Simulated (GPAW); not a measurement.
## CO in line between two Mo chains: current against bias, fitted and tested on a withheld row

System: CO in line between two Mo chains, 16 Mo, 1 C and 1 O in the cell. Cell as run: a = 9.000, b = 9.000, c = 38.260 Å, angles 90.0, 90.0, 90.0°, 18 atoms. From the study “Geometry or basis: what sets the conductance of CO in line between two Mo chains”.

Method: GPAW LCAO, PAW setups; relaxation of the junction within the symmetry of its start, lead ends held; GPAW LCAO, PAW setups; Landauer transmission from Green's functions with principal layers (ASE), zero bias (GPAW 26.7.0). Settings shared by all rows: DZP basis, PBE, grid spacing 0.18 Å, smearing width 0.1 eV, energies (-2, 2, 0.025) eV, broadening 0.0001 eV, 1×1×2 SCF mesh, 10 k-points along the leads, period 11.25 Å, temperature 300 K. This run has no spin polarisation, although Mo can carry a moment. The leads kept an estimated spacing and the cell its length, so the junction may be under some tension or compression. The geometry comes from the orbital basis, which tends to overbind, and kept the symmetry of the start, so a structure of lower symmetry may lie lower. The run had no spin polarisation, so a magnetic state, which chains and small molecules with open shells often have, wasn't tested. The currents use the zero-bias T(E) throughout, which holds only while the bias is small against the distance to the nearest feature.

Current through one cell, from the zero-bias transmission. not self-consistent under bias; the bias window is split evenly.

Computed values, one withheld:

```
bias (V)  current (μA)
     0.1           9.2
     0.2          18.3
     0.5          45.3
       1          87.4
     1.5             ?
       2         156.0
```

Q: Fit the rows given and predict the current at bias = 1.5 V.

**Law.** With a transmission fixed at zero bias and a window split evenly, the current is odd in the bias: the first term is the conductance and the next ones follow the change of the transmission across the window. In symbols, I = c1 V + c3 V³ + c5 V⁵, with current in μA.

**Fit.** Least squares on 5 rows gives c1 = 91.747, c3 = -4.6513 and c5 = 0.30361.

```
bias (V)  computed     fit  computed − fit
     0.1       9.2    9.17            0.03
     0.2      18.3   18.31           -0.01
     0.5      45.3   45.30            0.00
       1      87.4   87.40            0.00
       2     156.0  156.00            0.00
```

In this fit the linear term is a conductance of 1.18 G₀ (G₀ = 77.48 μS).

**Prediction.** At bias = 1.5 V the law predicts 124.23 μA. The computed value is 124.4 μA, 0.17 above the prediction (0.1 % of it). The row lies between fitted rows, so this is an interpolation. The miss is 12 times the rms residual of the fit, 0.01.

Run time: 8.3 min on 1 thread of Arm Neoverse V1, shared host (GPAW, transmission, PBE, LCAO, Mo16CO, 18 atoms, k-mesh 1×1×2, basis dzp, transverse mesh 1×1).

[Logs are printed without paths, hosts, clocks, repeated set-up lines and the standing remarks that a program may print on its own settings, such as how far it seeks lower states.]

[Hosts, paths, dates, database ids (printed as entryN), source tags and the programs' standing remarks are cut or masked in the printed files.]
